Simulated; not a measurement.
# A breaking trace: C2, between Cu (111) faces with pyramids

When does the contact break, and what does it conduct before?

Calculated with an electronic-structure code; DFT PBE, plane waves, PAW; relaxation of a junction, electrodes held but for their tips, in the first sound run; inputs show where later runs differ.

This is a report of a sequence of runs, with most program output left out.

### 1. Set-up

The cell holds 64 atoms: 62 Cu and 2 C. Cell: a = 7.700 Å, b = 7.700 Å, c = 23.771 Å, α = 90.0°, β = 90.0°, γ = 60.0°. Electrodes: Cu (111) 3x3 face with a four-atom pyramid; the apex atoms were set 5.202 Å apart. Regions: lower lead, 31 atoms (31 Cu); bridge, 2 atoms (2 C); upper lead, 31 atoms (31 Cu). The structure is stacked along c, and the current runs across the ab planes.

### 2. Relaxation of the scattering region, displacement 0 Å

The bridge and the electrodes' tips relax, while 54 atoms stay at the lead's spacing, so that the ends still repeat as a lead.

File input.yaml:

```yaml
crystal:
  lattice:
    - [7.7003928471, 0.0, 0.0]
    - [3.8501964236, 6.6687358247, 0.0]
    - [0.0, 0.0, 23.7706238876]
  atoms:
    - { symbol: Cu, position: [0.722222222, 0.722222222, 0.0] }
    - { symbol: Cu, position: [0.722222222, 0.055555556, 0.0] }
    - { symbol: Cu, position: [0.722222222, 0.388888889, 0.0] }
    - { symbol: Cu, position: [0.055555556, 0.722222222, 0.0] }
    - { symbol: Cu, position: [0.055555556, 0.055555556, 0.0] }
    - { symbol: Cu, position: [0.055555556, 0.388888889, 0.0] }
    - { symbol: Cu, position: [0.388888889, 0.722222222, 0.0] }
    - { symbol: Cu, position: [0.388888889, 0.055555556, 0.0] }
[... 52 atom lines left out ...]
    - { symbol: Cu, position: [0.944444444, 0.277777778, 0.911833131] }
    - { symbol: Cu, position: [0.277777778, 0.611111111, 0.911833131] }
    - { symbol: Cu, position: [0.277777778, 0.944444444, 0.911833131] }
    - { symbol: Cu, position: [0.277777778, 0.277777778, 0.911833131] }
kpoints:
  mp_grid: { grid: [2, 2, 1] }
scf:
  occupations: { method: fermi_dirac, width: 0.1 }
hamiltonian:
  xc: pbe
relax:
  constraints:
    - { sites: [0, 1, 2, 3, 4, 5, 6, 7, 8, 9, 10, 11, 12, 13, 14, 15, 16, 17, 18, 19, 20, 21, 22, 23, 24, 25, 26, 37, 38, 39, 40, 41, 42, 43, 44, 45, 46, 47, 48, 49, 50, 51, 52, 53, 54, 55, 56, 57, 58, 59, 60, 61, 62, 63] }
  f_tol: 0.05
  max_steps: 45
```

Run with:

```sh
> dft run input.yaml --threads 16 --pin off --max-ram 61440MiB --backend cuda --events-out ev --progress --plain --runs-dir out --max-vram 78GiB
```

Wall time 4.6 s (1 × NVIDIA GB200 with 16 threads of Arm Neoverse V2, shared host); peak memory 1.7 GiB.

Relaxation path:

```csv
step,energy less that of the first step (eV),largest force component (eV/Å)
1,0.0000,1.6630
2,-0.2371,1.0185
3,-0.3657,0.0876
4,-0.3683,0.0092
```

The run keeps the 12 symmetry operations that it works with, so distortions that break them were not tested.

The atoms that moved most (Å):

```
atom      dx      dy      dz  length
Cu31   0.000   0.000   0.100   0.100
Cu34   0.000   0.000  -0.100   0.100
Cu36   0.055  -0.032   0.073   0.097
Cu37   0.000   0.063   0.073   0.097
Cu35  -0.055  -0.032   0.073   0.097
Cu29  -0.055   0.032  -0.073   0.097
Cu30   0.000  -0.063  -0.073   0.097
Cu28   0.055   0.032  -0.073   0.097
```

This step gave:

```
energy at zero smearing : -411244.8174 eV
```

The largest force component on a free atom ends at 0.009 eV/Å, under the limit of 0.05. The apex atoms end 5.00 Å apart, and their nearest bridge atoms lie at 1.87 Å (Cu–C) and 1.87 Å (Cu–C).

### 3. Transmission, displacement 0 Å

This step: DFT PBE, plane waves, PAW; transmission of a junction between electrodes.

The cell is now read as a scatterer between two semi-infinite leads, named by two sites one period apart. The scattering states in its self-consistent potential are matched to the leads' states at each energy. A mesh across the current samples the surface zone of the faces.

File input.yaml:

```yaml
crystal:
  lattice:
    - [7.7003928471, 0.0, 0.0]
    - [3.8501964236, 6.6687358247, 0.0]
    - [0.0, 0.0, 23.7706238876]
  atoms:
    - { symbol: Cu, position: [0.722222222, 0.722222222, 1.0e-10] }
    - { symbol: Cu, position: [0.722222222, 0.055555556, 1.0e-10] }
    - { symbol: Cu, position: [0.722222222, 0.388888889, 1.0e-10] }
    - { symbol: Cu, position: [0.055555556, 0.722222222, 1.0e-10] }
    - { symbol: Cu, position: [0.0555555557, 0.0555555557, 1.0e-10] }
    - { symbol: Cu, position: [0.0555555557, 0.3888888887, 1.0e-10] }
    - { symbol: Cu, position: [0.388888889, 0.722222222, 1.0e-10] }
    - { symbol: Cu, position: [0.3888888887, 0.0555555557, 1.0e-10] }
[... 52 atom lines left out ...]
    - { symbol: Cu, position: [0.944444444, 0.277777778, 0.9118331311] }
    - { symbol: Cu, position: [0.277777778, 0.611111111, 0.9118331311] }
    - { symbol: Cu, position: [0.277777778, 0.944444444, 0.9118331311] }
    - { symbol: Cu, position: [0.277777778, 0.277777778, 0.9118331311] }
kpoints:
  mp_grid: { grid: [4, 4, 1] }
scf:
  occupations: { method: fermi_dirac, width: 0.1 }
hamiltonian:
  xc: pbe
output:
  transmission:
    leads: [[55, 0]]
    e_range: [-0.42, 0.42]
    de: 0.035
    kmesh: [4, 4]
  write_potential: true
  write_density: true
  volumetric_format: npy
```

The job ended after 38 s (1 × NVIDIA GB200 with 16 threads; peak memory 4.9 GiB).

This step gave:

```yaml
energy_at_zero_smearing: -411246.2783 eV
transmission_at_the_energy_nearest_the_fermi_level_one_spin: 0.3337
step_of_the_lead_s_hamiltonian: 31.6 meV
conductance_of_the_junction: 0.3290 G₀
conductance_of_the_bulk_lead_a_3x3_cell_mean_over_the_mesh: 7.304 G₀
channels_of_the_bulk_lead_one_spin_mean_over_the_mesh: 7.312
```

Table of transmission, one spin by energy, zero at the Fermi level:

```csv
energy (eV),"transmission, one spin"
-0.420,1.53
-0.385,0.902
-0.350,0.606
-0.315,0.458
-0.280,0.375
-0.245,0.321
-0.210,0.292
-0.175,0.263
-0.140,0.239
-0.105,0.237
-0.070,0.258
-0.035,0.293
0.000,0.334
0.035,0.368
0.070,0.384
0.105,0.375
0.140,0.355
0.175,0.327
0.210,0.295
0.245,0.264
0.280,0.236
0.315,0.212
0.350,0.193
0.385,0.174
0.420,0.161
```

Open channels of the lead, one spin against energy, zero at the Fermi level:

energy (eV), open channels of the lead, one spin and a bar from the least value:
```
   -0.420       6.56 
   -0.385       6.56 
   -0.350       6.56 
   -0.315       7.31 ####################
   -0.245       7.69 ##############################
   -0.210       7.69 ##############################
   -0.175       7.69 ##############################
   -0.140       7.69 ##############################
   -0.105       7.31 ####################
   -0.070       7.31 ####################
   -0.035       7.31 ####################
    0.000       7.31 ####################
    0.035       7.31 ####################
    0.070       6.94 ##########
    0.105       7.31 ####################
    0.140       7.31 ####################
    0.175       7.31 ####################
    0.210       7.31 ####################
    0.245       7.31 ####################
    0.315       7.31 ####################
    0.350       7.31 ####################
    0.385       7.31 ####################
    0.420       7.31 ####################
```

Planar mean of the electrostatic potential energy, less the Fermi level against z:

| z (Å) | planar mean of the electrostatic potential energy, less the Fermi level (eV) |
| --- | --- |
| 0.0 | -17.2 |
| 0.5 | -9.14 |
| 1.0 | -0.0523 |
| 1.5 | -6.69 |
| 2.0 | -16.4 |
| 2.5 | -11.9 |
| 3.0 | -0.610 |
| 3.5 | -4.40 |
| 4.0 | -15.9 |
| 4.5 | -13.9 |
| 5.0 | -1.89 |
| 5.5 | 1.14 |
| 6.0 | -2.06 |
| 6.5 | -1.76 |
| 7.0 | 2.46 |
| 7.5 | 3.70 |
| 8.0 | 2.89 |
| 8.5 | 2.90 |
| 9.0 | 4.45 |
| 9.5 | 5.40 |
| 10.0 | 4.56 |
| 10.5 | 4.91 |
| 11.0 | 5.35 |
| 11.5 | 4.48 |
| 12.0 | 5.23 |
| 12.5 | 5.04 |
| 13.0 | 3.35 |
| 13.5 | 2.70 |
| 14.0 | 3.56 |
| 14.5 | 3.19 |
| 15.0 | -0.455 |
| 15.5 | -2.61 |
| 16.0 | -0.0704 |
| 16.5 | 0.906 |
| 17.0 | -9.66 |
| 17.5 | -17.0 |
| 18.0 | -8.88 |
| 18.5 | -0.394 |
| 19.0 | -7.22 |
| 19.5 | -16.9 |
| 20.0 | -11.3 |
| 20.5 | -0.329 |
| 21.0 | -4.64 |
| 21.5 | -16.1 |
| 22.0 | -13.8 |
| 22.5 | -2.04 |
| 23.0 | -2.48 |
| 23.5 | -14.7 |

By hand: the program gives 4.9643 × 10^13 S/m² over the cell's cross-section of 51.35 Å² = 5.135 × 10^-19 m², so one cell conducts 2.549 × 10^-5 S. Divided by G0 = 2e²/h = 7.748 × 10^-5 S this is 0.329 G0, a resistance of 39.2 kΩ.

The conductance is 0.329 G₀. The lead's Hamiltonian steps by 31.6 meV, which the program calls too much for a lead. The largest term of the program's error estimate is 26 %, from the steps of its leads' Hamiltonians or their offsets.

### 4. Relaxing the junction, displacement 0.3 Å

This step: DFT PBE, plane waves, PAW; relaxation of a junction, electrodes held but for their tips.

The electrodes are moved to a displacement of 0.3 Å, starting from the last relaxed geometry, with the added length put in thirds behind each tip atom and into one gap between the tips; the free atoms then relax.

The cell differs from the one that the last finished run ended in (c 23.771 → 24.071 Å).

File input.yaml:

```yaml
crystal:
  lattice:
    - [7.7003928471, 0.0, 0.0]
    - [3.8501964236, 6.6687358247, 0.0]
    - [0.0, 0.0, 24.0706238876]
  atoms:
    - { symbol: Cu, position: [0.722222222, 0.722222222, 0.0] }
    - { symbol: Cu, position: [0.722222222, 0.055555556, 0.0] }
    - { symbol: Cu, position: [0.722222222, 0.388888889, 0.0] }
    - { symbol: Cu, position: [0.055555556, 0.722222222, 0.0] }
    - { symbol: Cu, position: [0.055555556, 0.055555556, 0.0] }
    - { symbol: Cu, position: [0.055555556, 0.388888889, 0.0] }
    - { symbol: Cu, position: [0.388888889, 0.722222222, 0.0] }
    - { symbol: Cu, position: [0.388888889, 0.055555556, 0.0] }
[... 52 atom lines left out ...]
    - { symbol: Cu, position: [0.944444444, 0.277777778, 0.912931983] }
    - { symbol: Cu, position: [0.277777778, 0.611111111, 0.912931983] }
    - { symbol: Cu, position: [0.277777778, 0.944444444, 0.912931983] }
    - { symbol: Cu, position: [0.277777778, 0.277777778, 0.912931983] }
kpoints:
  mp_grid: { grid: [2, 2, 1] }
scf:
  occupations: { method: fermi_dirac, width: 0.1 }
hamiltonian:
  xc: pbe
relax:
  constraints:
    - { sites: [0, 1, 2, 3, 4, 5, 6, 7, 8, 9, 10, 11, 12, 13, 14, 15, 16, 17, 18, 19, 20, 21, 22, 23, 24, 25, 26, 37, 38, 39, 40, 41, 42, 43, 44, 45, 46, 47, 48, 49, 50, 51, 52, 53, 54, 55, 56, 57, 58, 59, 60, 61, 62, 63] }
  f_tol: 0.05
  max_steps: 45
```

Wall time 5.3 s (1 × NVIDIA GB200 with 16 threads); peak memory 1.6 GiB; 13 s of CPU time.

Relaxation path:

```
step  energy less that of the first step (eV)  largest force component (eV/Å)
   1                                   0.0000                          5.1696
   2                                  -0.2511                          1.7179
   3                                  -0.2739                          0.3614
   4                                  -0.2761                          0.0571
   5                                  -0.2765                          0.0011
```

The run keeps the 12 symmetry operations that it works with, so distortions that break them were not tested.

The atoms that moved most (Å):

```csv
atom,dx,dy,dz,length
C33,0.000,0.000,-0.048,0.048
C32,0.000,0.000,0.048,0.048
Cu31,0.000,0.000,0.026,0.026
Cu34,0.000,0.000,-0.026,0.026
Cu29,-0.007,0.004,0.024,0.026
Cu30,0.000,-0.008,0.024,0.026
Cu28,0.007,0.004,0.024,0.026
Cu36,0.007,-0.004,-0.024,0.026
```

By hand: the energy changes by +0.3148 eV over 0.30 Å, a mean force of 1.049 eV/Å × 1.602 = 1.68 nN, on the relaxations' thin mesh.

The largest force component on a free atom ends at 0.001 eV/Å, under the limit of 0.05. The apex atoms end 5.05 Å apart, and their nearest bridge atoms lie at 1.89 Å (Cu–C) and 1.89 Å (Cu–C).

### 5. Transmission, displacement 0.3 Å

This step: DFT PBE, plane waves, PAW; transmission of a junction between electrodes.

The transmission is computed for this geometry in the same way.

File input.yaml:

```yaml
crystal:
  lattice:
    - [7.7003928471, 0.0, 0.0]
    - [3.8501964236, 6.6687358247, 0.0]
    - [0.0, 0.0, 24.0706238876]
  atoms:
    - { symbol: Cu, position: [0.722222222, 0.722222222, 3.0e-10] }
    - { symbol: Cu, position: [0.722222222, 0.055555556, 3.0e-10] }
    - { symbol: Cu, position: [0.722222222, 0.388888889, 3.0e-10] }
    - { symbol: Cu, position: [0.055555556, 0.722222222, 3.0e-10] }
    - { symbol: Cu, position: [0.0555555557, 0.0555555557, 3.0e-10] }
    - { symbol: Cu, position: [0.0555555557, 0.3888888887, 3.0e-10] }
    - { symbol: Cu, position: [0.388888889, 0.722222222, 3.0e-10] }
    - { symbol: Cu, position: [0.3888888887, 0.0555555557, 3.0e-10] }
[... 52 atom lines left out ...]
    - { symbol: Cu, position: [0.944444444, 0.277777778, 0.9129319833] }
    - { symbol: Cu, position: [0.277777778, 0.611111111, 0.9129319833] }
    - { symbol: Cu, position: [0.277777778, 0.944444444, 0.9129319833] }
    - { symbol: Cu, position: [0.277777778, 0.277777778, 0.9129319833] }
kpoints:
  mp_grid: { grid: [4, 4, 1] }
scf:
  occupations: { method: fermi_dirac, width: 0.1 }
hamiltonian:
  xc: pbe
output:
  transmission:
    leads: [[55, 0]]
    e_range: [-0.42, 0.42]
    de: 0.035
    kmesh: [4, 4]
  write_potential: true
  write_density: true
  volumetric_format: npy
```

Run time: 31 s. Hardware: 1 × NVIDIA GB200 with 16 threads; peak memory 5.1 GiB; 3.5 min of CPU time.

Numbers from this step:

| Item | Value |
| --- | --- |
| energy at zero smearing | -411245.9624 eV |
| transmission at the energy nearest the Fermi level, one spin | 0.3660 |
| step of the lead's Hamiltonian | 31.8 meV |
| conductance of the junction | 0.3552 G₀ |
| conductance of the bulk lead, a 3×3 cell, mean over the mesh | 7.302 G₀ |

Table of transmission, one spin by energy, zero at the Fermi level:

```csv
energy (eV),"transmission, one spin"
-0.420,1.66
-0.385,2.03
-0.350,1.13
-0.315,0.676
-0.280,0.478
-0.245,0.374
-0.210,0.323
-0.175,0.280
-0.140,0.247
-0.105,0.242
-0.070,0.268
-0.035,0.316
0.000,0.366
0.035,0.400
0.070,0.405
0.105,0.385
0.140,0.351
0.175,0.312
0.210,0.273
0.245,0.237
0.280,0.207
0.315,0.183
0.350,0.165
0.385,0.149
0.420,0.137
```

The conductance is 0.355 G₀. The conductance is 1.1 times that of the last run that gave one. The lead's Hamiltonian steps by 31.8 meV, which the program calls too much for a lead. The largest term of the program's error estimate is 35 %, from the k-mesh.

### 6. Relaxation of the scattering region, displacement 0.6 Å

This step: DFT PBE, plane waves, PAW; relaxation of a junction, electrodes held but for their tips.

The electrodes are moved to a displacement of 0.6 Å, starting from the last relaxed geometry, with the added length put in thirds behind each tip atom and into one gap between the tips; the free atoms then relax.

The cell differs from the one that the last finished run ended in (c 24.071 → 24.371 Å).

File input.yaml:

```yaml
crystal:
  lattice:
    - [7.7003928471, 0.0, 0.0]
    - [3.8501964236, 6.6687358247, 0.0]
    - [0.0, 0.0, 24.3706238876]
  atoms:
    - { symbol: Cu, position: [0.722222222, 0.722222222, 0.0] }
    - { symbol: Cu, position: [0.722222222, 0.055555556, 0.0] }
    - { symbol: Cu, position: [0.722222222, 0.388888889, 0.0] }
    - { symbol: Cu, position: [0.055555556, 0.722222222, 0.0] }
    - { symbol: Cu, position: [0.055555556, 0.055555556, 0.0] }
    - { symbol: Cu, position: [0.055555556, 0.388888889, 0.0] }
    - { symbol: Cu, position: [0.388888889, 0.722222222, 0.0] }
    - { symbol: Cu, position: [0.388888889, 0.055555556, 0.0] }
[... 52 atom lines left out ...]
    - { symbol: Cu, position: [0.944444444, 0.277777778, 0.914003782] }
    - { symbol: Cu, position: [0.277777778, 0.611111111, 0.914003782] }
    - { symbol: Cu, position: [0.277777778, 0.944444444, 0.914003782] }
    - { symbol: Cu, position: [0.277777778, 0.277777778, 0.914003782] }
kpoints:
  mp_grid: { grid: [2, 2, 1] }
scf:
  occupations: { method: fermi_dirac, width: 0.1 }
hamiltonian:
  xc: pbe
relax:
  constraints:
    - { sites: [0, 1, 2, 3, 4, 5, 6, 7, 8, 9, 10, 11, 12, 13, 14, 15, 16, 17, 18, 19, 20, 21, 22, 23, 24, 25, 26, 37, 38, 39, 40, 41, 42, 43, 44, 45, 46, 47, 48, 49, 50, 51, 52, 53, 54, 55, 56, 57, 58, 59, 60, 61, 62, 63] }
  f_tol: 0.05
  max_steps: 45
```

It took 5.2 s on 1 × NVIDIA GB200 with 16 threads; peak memory 1.6 GiB; 13 s of CPU time.

The steps of the relaxation:

```
step  energy less that of the first step (eV)  largest force component (eV/Å)
   1                                   0.0000                          5.0374
   2                                  -0.2482                          1.6965
   3                                  -0.2697                          0.3997
   4                                  -0.2714                          0.0397
   5                                  -0.2714                          0.0393
```

The run keeps the 12 symmetry operations that it works with, so distortions that break them were not tested.

The atoms that moved most (Å):

| atom | dx | dy | dz | length |
| --- | --- | --- | --- | --- |
| C33 | 0.000 | 0.000 | -0.049 | 0.049 |
| C32 | 0.000 | 0.000 | 0.049 | 0.049 |
| Cu34 | 0.000 | 0.000 | -0.037 | 0.037 |
| Cu31 | 0.000 | 0.000 | 0.037 | 0.037 |
| Cu37 | 0.000 | 0.004 | -0.015 | 0.015 |
| Cu36 | 0.004 | -0.002 | -0.015 | 0.015 |
| Cu29 | -0.004 | 0.002 | 0.015 | 0.015 |
| Cu30 | 0.000 | -0.004 | 0.015 | 0.015 |

The largest force component on a free atom ends at 0.039 eV/Å, under the limit of 0.05. The apex atoms end 5.08 Å apart, and their nearest bridge atoms lie at 1.90 Å (Cu–C) and 1.90 Å (Cu–C).

### 7. The open system, displacement 0.6 Å

This step: DFT PBE, plane waves, PAW; transmission of a junction between electrodes.

File input.yaml:

```yaml
crystal:
  lattice:
    - [7.7003928471, 0.0, 0.0]
    - [3.8501964236, 6.6687358247, 0.0]
    - [0.0, 0.0, 24.3706238876]
  atoms:
    - { symbol: Cu, position: [0.722222222, 0.722222222, 0.0] }
    - { symbol: Cu, position: [0.722222222, 0.055555556, 0.0] }
    - { symbol: Cu, position: [0.722222222, 0.388888889, 0.0] }
    - { symbol: Cu, position: [0.055555556, 0.722222222, 0.0] }
    - { symbol: Cu, position: [0.0555555557, 0.0555555557, 0.0] }
    - { symbol: Cu, position: [0.0555555557, 0.3888888887, 0.0] }
    - { symbol: Cu, position: [0.388888889, 0.722222222, 0.0] }
    - { symbol: Cu, position: [0.3888888887, 0.0555555557, 0.0] }
[... 52 atom lines left out ...]
    - { symbol: Cu, position: [0.944444444, 0.277777778, 0.914003782] }
    - { symbol: Cu, position: [0.277777778, 0.611111111, 0.914003782] }
    - { symbol: Cu, position: [0.277777778, 0.944444444, 0.914003782] }
    - { symbol: Cu, position: [0.277777778, 0.277777778, 0.914003782] }
kpoints:
  mp_grid: { grid: [4, 4, 1] }
scf:
  occupations: { method: fermi_dirac, width: 0.1 }
hamiltonian:
  xc: pbe
output:
  transmission:
    leads: [[55, 0]]
    e_range: [-0.42, 0.42]
    de: 0.035
    kmesh: [4, 4]
  write_potential: true
  write_density: true
  volumetric_format: npy
```

Wall time 40 s (1 × NVIDIA GB200 with 16 threads); peak memory 4.9 GiB.

The conductance is 0.363 G₀. The conductance is 1.0 times that of the last run that gave one. The lead's Hamiltonian steps by 32.0 meV, which the program calls too much for a lead. The largest term of the program's error estimate is 48 %, from the k-mesh.

(Continued in part 2 of 2.)

[Logs are printed without paths, hosts, clocks, repeated set-up lines and the standing remarks that a program may print on its own settings, such as how far it seeks lower states.]

[Hosts, paths, dates, database ids (printed as entryN), source tags and the programs' standing remarks are cut or masked in the printed files.]
